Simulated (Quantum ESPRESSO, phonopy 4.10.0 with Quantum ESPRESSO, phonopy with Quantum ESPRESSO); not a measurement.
# WS2, 2 layers: zone-centre modes from displaced atoms, part 2 of 2

Is this structure of WS2, 2 layers stable at the zone centre?

Quantum ESPRESSO 7.5; DFT PBEsol+D3, plane waves, GBRV ultrasoft pseudopotentials (first level; the others are named where they enter).

So far. Step 4 (From forces to phonons, Quantum ESPRESSO PBEsol+D3 (own …): The lowest optical mode at Γ lies at 19 cm⁻¹. The 3 lowest optical modes, in which whole layers slide or breathe, lie at 19 and 31 cm⁻¹.

## (7) From forces to phonons, Quantum ESPRESSO LDA (own cell)

Level of this step: DFT LDA, scalar-relativistic, plane waves, JTH PAW pseudopotentials (phonopy 4.10.0 with Quantum ESPRESSO).

File phonons.py:

```python
import numpy as np
import phonopy

ph = phonopy.load('phonopy_disp.yaml', produce_fc=False, is_nac=False)
f = np.load('forces.npy')
ph.forces = f - f.mean(axis=1, keepdims=True)
ph.produce_force_constants()
ph.symmetrize_force_constants()
ph.run_qpoints([[0, 0, 0]])
print('THz', np.round(ph.qpoints.frequencies[0], 3))
ph.set_irreps([0, 0, 0], degeneracy_tolerance=0.05)
ph.show_irreps()
```

Started as:

```sh
> python phonons.py
```

Log:

```text
THz [-0.    -0.     0.     0.573  0.573  0.894  8.962  8.962  9.001  9.001
 10.79  10.79  10.791 10.791 12.598 12.659 13.219 13.26 ]

-------------------------------
  Irreducible representations
-------------------------------
q-point: [0. 0. 0.]
Point group: -3m
Point group at q-point: -3m

Original rotation matrices:

     1         2         3         4         5         6
 --------  --------  --------  --------  --------  --------
  1  0  0  -1  0  0   0 -1  0   0  1  0  -1  1  0   1 -1  0
  0  1  0   0 -1  0   1 -1  0  -1  1  0  -1  0  0   1  0  0
  0  0  1   0  0 -1   0  0  1   0  0 -1   0  0  1   0  0 -1

     7         8         9        10        11        12
 --------  --------  --------  --------  --------  --------
  0  1  0   0 -1  0   1 -1  0  -1  1  0  -1  0  0   1  0  0
  1  0  0  -1  0  0   0 -1  0   0  1  0  -1  1  0   1 -1  0
  0  0 -1   0  0  1   0  0 -1   0  0  1   0  0 -1   0  0  1

Transformation matrix:

 1.000  0.000  0.000
 0.000  1.000  0.000
 0.000  0.000  1.000

Rotation matrices after transformation matrix:

     E         i        C3        S6        C3        S6
 --------  --------  --------  --------  --------  --------
  1  0  0  -1  0  0   0 -1  0   0  1  0  -1  1  0   1 -1  0
  0  1  0   0 -1  0   1 -1  0  -1  1  0  -1  0  0   1  0  0
  0  0  1   0  0 -1   0  0  1   0  0 -1   0  0  1   0  0 -1

    C2'       sgd       C2'       sgd       C2'       sgd
 --------  --------  --------  --------  --------  --------
  0  1  0   0 -1  0   1 -1  0  -1  1  0  -1  0  0   1  0  0
  1  0  0  -1  0  0   0 -1  0   0  1  0  -1  1  0   1 -1  0
  0  0 -1   0  0  1   0  0 -1   0  0  1   0  0 -1   0  0  1

Character table:

  1 (  -0.000): Not found. Try adjusting tolerance value in IRREPS.
    ( 3,   0.0) ( 3, 180.0) ( 0,   0.0) ( 0,   0.0) ( 0,   0.0) ( 0,   0.0)
    ( 1, 180.0) ( 1,   0.0) ( 1, 180.0) ( 1,   0.0) ( 1, 180.0) ( 1,   0.0)

  4 (   0.573): Eg
    ( 2,   0.0) ( 2,   0.0) ( 1, 180.0) ( 1, 180.0) ( 1, 180.0) ( 1, 180.0)
    ( 0,   0.0) ( 0,   0.0) ( 0,   0.0) ( 0,   0.0) ( 0,   0.0) ( 0,   0.0)

  6 (   0.894): A1g
    ( 1,   0.0) ( 1,   0.0) ( 1,   0.0) ( 1,   0.0) ( 1,   0.0) ( 1,   0.0)
    ( 1,   0.0) ( 1,   0.0) ( 1,   0.0) ( 1,   0.0) ( 1,   0.0) ( 1,   0.0)

  7 (   8.962): Not found. Try adjusting tolerance value in IRREPS.
    ( 4,   0.0) ( 0,   0.0) ( 2, 180.0) ( 0,   0.0) ( 2, 180.0) ( 0,   0.0)
    ( 0,   0.0) ( 0,   0.0) ( 0,   0.0) ( 0,   0.0) ( 0,   0.0) ( 0,   0.0)

 11 (  10.790): Not found. Try adjusting tolerance value in IRREPS.
    ( 4,   0.0) ( 0,   0.0) ( 2, 180.0) ( 0,   0.0) ( 2, 180.0) ( 0,   0.0)
    ( 0,   0.0) ( 0,   0.0) ( 0,   0.0) ( 0,   0.0) ( 0,   0.0) ( 0,   0.0)

 15 (  12.598): A2u
    ( 1,   0.0) ( 1, 180.0) ( 1,   0.0) ( 1, 180.0) ( 1,   0.0) ( 1, 180.0)
    ( 1, 180.0) ( 1,   0.0) ( 1, 180.0) ( 1,   0.0) ( 1, 180.0) ( 1,   0.0)

 16 (  12.659): A1g
    ( 1,   0.0) ( 1,   0.0) ( 1,   0.0) ( 1,   0.0) ( 1,   0.0) ( 1,   0.0)
    ( 1,   0.0) ( 1,   0.0) ( 1,   0.0) ( 1,   0.0) ( 1,   0.0) ( 1,   0.0)

 17 (  13.219): Not found. Try adjusting tolerance value in IRREPS.
    ( 2,   0.0) ( 0,   0.0) ( 2,   0.0) ( 0,   0.0) ( 2,   0.0) ( 0,   0.0)
    ( 0,   0.0) ( 2,   0.0) ( 0,   0.0) ( 2,   0.0) ( 0,   0.0) ( 2,   0.0)
```

Numbers from this step:

```yaml
highest_optical_zone_centre_mode_no_lo_to_term: 442.3 cm⁻¹
lowest_optical_zone_centre_mode: 19.11 cm⁻¹
```

No LO-TO term; unit eigenvectors of the mass-weighted matrix. Modes at Γ, with each element's share of the kinetic energy:

```tsv
mode	frequency (cm⁻¹)	W %	S %
1	0.0	74	26
2	0.0	74	26
3	0.0	74	26
4	19.1	74	26
5	19.1	74	26
6	29.8	75	25
7	298.9	0	100
8	298.9	0	100
9	300.2	0	100
10	300.2	0	100
11	359.9	26	74
12	359.9	26	74
13	359.9	26	74
14	359.9	26	74
15	420.2	0	100
16	422.3	0	100
17	440.9	26	74
18	442.3	25	75
```

The highest optical mode goes from 440.7 cm⁻¹ in the first level to 442.3 cm⁻¹, in a cell 0.7 % smaller. The 3 lowest optical modes, in which whole layers slide or breathe, lie at 19 and 30 cm⁻¹.

## (8) The two compared: Quantum ESPRESSO PBEsol+D3 GBRV ultrasoft 40 (own cell) and Quantum ESPRESSO LDA JTH PAW 40 (own cell)

Modes are matched by rank at each shared wavevector, so modes of unlike symmetry can be paired where their order differs.

Worked out from the results:

```yaml
root_mean_square_difference: 2.77 cm⁻¹
largest_difference: 4.31 cm⁻¹
```

The 12 of 15 modes that differ most. Frequencies side by side:

```tsv
q (reciprocal lattice)	mode	Quantum ESPRESSO PBEsol+D3 GBRV ultrasoft 40 (own cell) (cm⁻¹)	Quantum ESPRESSO LDA JTH PAW 40 (own cell) (cm⁻¹)
0 0 0	7	295.9	298.9
0 0 0	8	295.9	298.9
0 0 0	9	297.2	300.2
0 0 0	10	297.2	300.2
0 0 0	11	356.9	359.9
0 0 0	12	356.9	359.9
0 0 0	13	356.9	359.9
0 0 0	14	356.9	359.9
0 0 0	15	415.9	420.2
0 0 0	16	418.6	422.3
0 0 0	17	438.9	440.9
0 0 0	18	440.7	442.3
```

The largest difference on the solved modes is 4.3 cm⁻¹, 0.98 % of the first level's highest frequency, between 416 and 420 cm⁻¹ as paired by rank.

## (9) All levels side by side

Results and cost are set side by side.

Optical modes at the zone centre, no LO-TO term; the CPU times of displaced-cell rows hold their relaxation where they had one. Levels:

```tsv
level	volume (Å³/atom)	highest (cm⁻¹)	median (cm⁻¹)	lowest optical (cm⁻¹)	imaginary modes	CPU time (s)
Quantum ESPRESSO PBEsol+D3 GBRV ultrasoft 40 (own cell)	34.51	440.7	356.9	19.4	0	5329
Quantum ESPRESSO LDA JTH PAW 40 (own cell)	34.29	442.3	359.9	19.1	0	3951
```

The highest mode spans 440.7 to 442.3 cm⁻¹ over the rows.

## (10) Summary of results

| Item | Value |
| --- | --- |
| space group after relaxation | P-3m1 |
| highest and lowest optical mode, Quantum ESPRESSO PBEsol+D3 GBRV ultrasoft 40 (own cell) | 441 and 19 cm⁻¹ |
| highest and lowest optical mode, Quantum ESPRESSO LDA JTH PAW 40 (own cell) | 442 and 19 cm⁻¹ |
| highest optical zone-centre mode (no LO-TO term) (first level) | 440.7 cm⁻¹ |

**Reading.** With Quantum ESPRESSO PBEsol+D3 the optical modes of WS2 at the zone centre run from 19 to 441 cm⁻¹, so it is stable at Γ. Each in its own relaxed cell, Quantum ESPRESSO LDA JTH PAW 40 misses Quantum ESPRESSO PBEsol+D3 GBRV ultrasoft 40 by 0.63 % of its highest frequency (root mean square). The rigid-layer modes lie at 19 and 31 cm⁻¹ with PBEsol+D3; 19 and 30 cm⁻¹ with LDA. The shear modes among them rest on in-plane shifts of a few thousandths of an Å and are less sure than the breathing modes. Where modes are paired by rank, a crossing of modes can hide larger changes than these shares show. No row of the table has an imaginary mode at the zone centre; other wavevectors were not solved. These are harmonic frequencies at zero temperature: anharmonic shifts and linewidths and thermal expansion are left out. Spin-orbit coupling is left out, which can matter for the heavy elements here. The sheet is repeated along c with vacuum between and no cut of the Coulomb interaction. The slab follows the bulk's usual stacking. Volumes include the vacuum, so their changes are changes of area. Without a dispersion term the binding between layers is left to the functional's own error: LDA binds by chance, gradient-corrected functionals hardly bind.

Wall times in the study that this comes from, which may hold more runs than are used here (Quantum ESPRESSO, WS2, 6 atoms, k-mesh 9×9×1), all on 8 threads of Arm Neoverse V2, shared host:

| run | level | supercell | wall time |
| --- | --- | --- | --- |
| relax cell and atoms | PBEsol+D3 | – | 7.1 min |
| forces on displaced supercells | PBEsol+D3 | 1×1×1 | 4.1 min |
| forces on displaced supercells | LDA | 1×1×1 | 3.2 min |

[Host names and launcher messages were left out of these logs when they were recorded.]

[Logs are printed without paths, hosts, clocks, repeated set-up lines and the standing remarks that a program may print on its own settings, such as how far it seeks lower states.]

[Hosts, paths, dates, database ids (printed as entryN), source tags and the programs' standing remarks are cut or masked in the printed files.]
